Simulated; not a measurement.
# One crystal, many levels of theory: AlN (honeycomb monolayer), part 2 of 2

What gap does each level of theory give for AlN (honeycomb monolayer), and in what time?

Density functionals, hybrids and G0W0, plane waves, PAW. Known limits of the many-body steps: finite bands, screening cutoff and k mesh; no spin-orbit coupling in G0W0; screening cutoff under 40 eV in some runs; crude mesh.

So far. Step 5 (PBE0 on the 6×6×1 mesh): Over mesh and listed points the gap is 4.744 eV, from k = (0.333, 0.333, 0.000) to k = Γ. The least direct gap found is 5.552 eV, at k = Γ. PBE0 against HSE06: 4.744 − 4.018 = +0.726 eV, with the same mesh, files and cutoff, and both edges at the same k points. The program's warnings for this run: structure snapped to symmetry; xc potential rough in thin density.

In doubt: masses and optical values from hybrid runs of this build are listed as unsure, which bears on the screening that GW takes from such a start.

### 7. G0W0@HSE06, 6×6×1 mesh, 176 empty bands, screening to 54 eV, PAW set soft_1 files

This step: G0W0 on HSE06, plane waves, PAW; PAW set soft_1.

Input file input.yaml:

```yaml
crystal:
  lattice:
    - [3.1264613863, 0.0, 0.0]
    - [-1.5632306931, 2.7075949845, 0.0]
    - [0.0, 0.0, 23.2]
  atoms:
    - { symbol: Al, position: [0.3333333333, 0.6666666667, 0.5000000517] }
    - { symbol: "N", position: [0.6666666667, 0.3333333333, 0.4999999483] }
  periodic: [true, true, false]
kpoints:
  mp_grid: { grid: [6, 6, 1] }
hamiltonian:
  xc: hse06
  pseudopotentials: { kind: paw, paw: { folder: soft_1 } }
scf:
  occupations: { method: fixed }
gw:
  n_empty_bands: 176
  ecut_chi: 54.0
  qp_bands: [v2, c2]
  qp_kpoints: band_edges
  screening: { model: contour_deformation }
```

Started as:

```sh
> dft run input.yaml --threads 4 --pin off --max-ram 17510MiB --backend cpu --events-out ev --progress --plain --runs-dir out
```

Numbers of over 12 decimals in the logs are rounded to 6 here.

What it wrote:

```text
[...]
Crystal: 2 atoms, lattice volume = 196.392 Å³
Basis set: ecut = 420 eV, 3809 PW (Γ)
Bands: 8, of which v1, the nominal top of the filled ones, is band 4 counted from 1 (3 counted from 0)
Symmetry: 12 space group operations
[...]
k-points: 7 of 36 (time reversal used)
[...]
1     5     -1.1961    -3.3989    -1.8358    -6.1541  0.8879    -0.2701    -0.2767  root
     1     6      0.1803    -1.5076    -0.9335    -3.0157  0.9275     0.7569     0.7549  root
[...]
6     3     -9.9821   -20.4503     3.2100   -16.3952  0.7815   -10.8404   -10.8271  root
     6     4     -6.0541   -19.5176     2.3678   -16.4173  0.8103    -6.7927    -6.7866  root
     6     5      1.2928    -3.6686    -2.8087    -7.5701  0.8538     2.3999     2.3855  root
     6     6      3.4321    -2.0819    -2.5039    -5.5455  0.8689     4.4029     4.3918  root
[key lines of the parts left out:]
Free energy (F): -923.593853 eV
Fermi energy:    -6.054093 eV
```

The job ended after 75 s (4 threads of Arm Neoverse V1, shared host; peak memory 0.84 GiB).

Numbers from this step:

* bands summed: 180
* plane waves in the screening matrix: 153
* G0W0 gap over the corrected points: 5.668 eV
* k of the valence top: 0.3333, 0.3333, 0
* k of the conduction bottom: 0, 0, 0
* starting gap on the mesh: 4.017 eV
* Z at the valence top: 0.8103
* Z at the conduction bottom: 0.8870
* least direct G0W0 gap over the corrected points: 6.258 eV

Over all 7 irreducible mesh points the G0W0 gap is 5.668 eV, from k = (0.333, 0.333, 0.000) to k = Γ. The HSE06 gap of this run on the mesh is 4.017 eV. The two states that bound the G0W0 gap lie that far apart at the start, so the correction of the gap is 5.668 − 4.017 = +1.651 eV. G0W0@HSE06 against G0W0@PBE with 180 bands (a further run, in the table below): 5.668 − 5.081 = +0.587 eV, with the same mesh, files and cutoffs, and both edges at the same k points. The program's warnings for this run: structure snapped to symmetry.

### 8. The ladder

Each gap is the least one over the points named; times are wall times on shared hosts, not benchmarks. A G0W0 time includes the run's own self-consistent start. Runs with listed points see these and the mesh alone, so an edge that moves elsewhere is missed. Rows marked * are further runs, not shown as steps, whose inputs differ from the G0W0 step on the same start in the columns given; solver thresholds can differ too.

```
     level   mesh       files, cutoff  bands summed, screening                            points  gap (eV)            valence top  conduction bottom  least direct gap (eV)     time
       PBE  9×9×1  soft_1 PAW, 420 eV                        -                     mesh and path     2.906  (0.333, 0.333, 0.000)                  Γ                  3.619    1.8 s
    r2SCAN  9×9×1  soft_1 PAW, 500 eV                        -            mesh and listed points     3.404  (0.333, 0.333, 0.000)                  Γ                  4.120    3.7 s
     HSE06  6×6×1  soft_1 PAW, 420 eV                        -            mesh and listed points     4.018  (0.333, 0.333, 0.000)                  Γ                  4.827     14 s
      PBE0  6×6×1  soft_1 PAW, 420 eV                        -            mesh and listed points     4.744  (0.333, 0.333, 0.000)                  Γ                  5.552     15 s
 G0W0@PBE*  6×6×1  soft_1 PAW, 420 eV                66, 27 eV     all 7 irreducible mesh points     4.962  (0.333, 0.333, 0.000)                  Γ                  5.632    5.3 s
 G0W0@PBE*  6×6×1  soft_1 PAW, 420 eV               180, 54 eV     all 7 irreducible mesh points     5.081  (0.333, 0.333, 0.000)                  Γ                  5.654     20 s
  G0W0@PBE  6×6×1  soft_1 PAW, 420 eV               384, 90 eV     all 7 irreducible mesh points     5.309  (0.333, 0.333, 0.000)                  Γ                  5.954     91 s
 G0W0@PBE*  6×6×1  soft_1 PAW, 420 eV              703, 135 eV     all 7 irreducible mesh points     5.448  (0.333, 0.333, 0.000)                  Γ                  6.134  5.8 min
 G0W0@PBE*  9×9×1  soft_1 PAW, 420 eV               180, 54 eV  10 of 12 irreducible mesh points     5.094  (0.333, 0.333, 0.000)                  Γ                  5.657     56 s
 G0W0@PBE*  3×3×1  soft_1 PAW, 420 eV               180, 54 eV     all 3 irreducible mesh points     4.750  (0.333, 0.333, 0.000)                  Γ                  5.371    6.2 s
G0W0@HSE06  6×6×1  soft_1 PAW, 420 eV               180, 54 eV     all 7 irreducible mesh points     5.668  (0.333, 0.333, 0.000)                  Γ                  6.258     75 s
```

### 9. Summary of results

```json
{"PBE, over mesh and path": "2.906 eV", "r2SCAN, over mesh and listed points": "3.404 eV", "HSE06, over mesh and listed points": "4.018 eV", "PBE0, over mesh and listed points": "4.744 eV", "G0W0@PBE (384 bands, 6×6×1), over all 7 irreducible mesh points": "5.309 eV", "G0W0@HSE06, over all 7 irreducible mesh points": "5.668 eV", "known limits": "finite bands, screening cutoff and k mesh; no spin-orbit coupling in G0W0; screening cutoff under 40 eV in some runs; crude mesh"}
```

What this shows: The rows run from 2.906 eV (PBE) to 5.668 eV (G0W0@HSE06). They differ in mesh, plane-wave cutoff, bands and screening cutoff of G0W0 and the points over which the gap was sought as well as in level, so only pairs that share these are like for like. PBE0 against HSE06: 4.744 − 4.018 = +0.726 eV, with the same mesh, files and cutoff, and both edges at the same k points. G0W0@HSE06 against G0W0@PBE with 180 bands: 5.668 − 5.081 = +0.587 eV, with the same mesh, files and cutoffs, and both edges at the same k points. G0W0@PBE (384 bands, 6×6×1) moves the gap of its own start on the mesh by 5.309 − 2.905 = +2.404 eV, between the same two levels. Both edges that PBE shows over mesh and path lie at k points where levels were corrected. Levels at other points were not corrected, so a lower G0W0 gap elsewhere in the zone is not ruled out. G0W0@HSE06 moves the gap of its own start on the mesh by 5.668 − 4.017 = +1.651 eV, between the same two levels. Both edges that HSE06 shows over mesh and listed points lie at k points where levels were corrected. Levels at other points were not corrected, so a lower G0W0 gap elsewhere in the zone is not ruled out. For G0W0@PBE: from 66 bands and 27 eV to 703 bands and 135 eV the gap moves by 5.448 − 4.962 = +0.486 eV (rung by rung 4.962, 5.081, 5.309, 5.448 eV); bands and screening cutoff rise together, so their parts are not told apart. A line in one over the bands through the two highest rungs gives 5.448 + (5.448 − 5.309) × 384 / (703 − 384) = 5.615 eV, and through the pair below 5.309 + (5.309 − 5.081) × 180 / (384 − 180) = 5.510 eV. The two differ by 0.105 eV, not under the 0.030 eV asked, so the law does not hold well over these rungs and the limit is not known. The other G0W0 rows are shown at one basis each (180 bands), so their distance from the limit is not known here. With the 9×9×1 mesh in place of the 6×6×1 mesh and all else as in the G0W0@PBE row with 180 bands, the gap differs by 5.094 − 5.081 = +0.013 eV, and that of the start by 2.906 − 2.905 = +0.001 eV. With the 3×3×1 mesh in place of the 6×6×1 mesh and all else as in the G0W0@PBE row with 180 bands, the gap differs by 4.750 − 5.081 = −0.331 eV, and that of the start by 2.882 − 2.905 = −0.023 eV. For G0W0@PBE (384 bands, 6×6×1): the program's warnings for this run: structure snapped to symmetry. For G0W0@HSE06: the program's warnings for this run: structure snapped to symmetry. For the further run with 66 bands on the 6×6×1 mesh, the program warns: structure snapped to symmetry. For the further run with 180 bands on the 6×6×1 mesh, the program warns: structure snapped to symmetry. For the further run with 703 bands on the 6×6×1 mesh, the program warns: structure snapped to symmetry. For the further run with 180 bands on the 9×9×1 mesh, the program warns: structure snapped to symmetry. For the further run with 180 bands on the 3×3×1 mesh, the program warns: structure snapped to symmetry. The G0W0 runs are scalar-relativistic. G0W0 is shown with one set of atomic data (soft_1 PAW), so the error from the files is not known here. A screening cutoff under 40 eV is crude: G0W0@PBE with 66 bands at 27 eV. The 3×3×1 mesh is crude for this cell: the images of its supercell lie only 9 Å apart.

[Paths, hosts, dates, memory and timing lines, banners, echoed tables and standing remarks are left out of the program output.]

[Logs are printed without paths, hosts, clocks, repeated set-up lines and the standing remarks that a program may print on its own settings, such as how far it seeks lower states.]

[Runs of the session that timed out or met a known fault of the program may be left out.]

[Cells called generated may have been cut or substituted from an entry of the Crystallography Open Database or the Materials Project.]

[Hosts, paths, dates, database ids (printed as entryN), source tags and the programs' standing remarks are cut or masked in the printed files.]
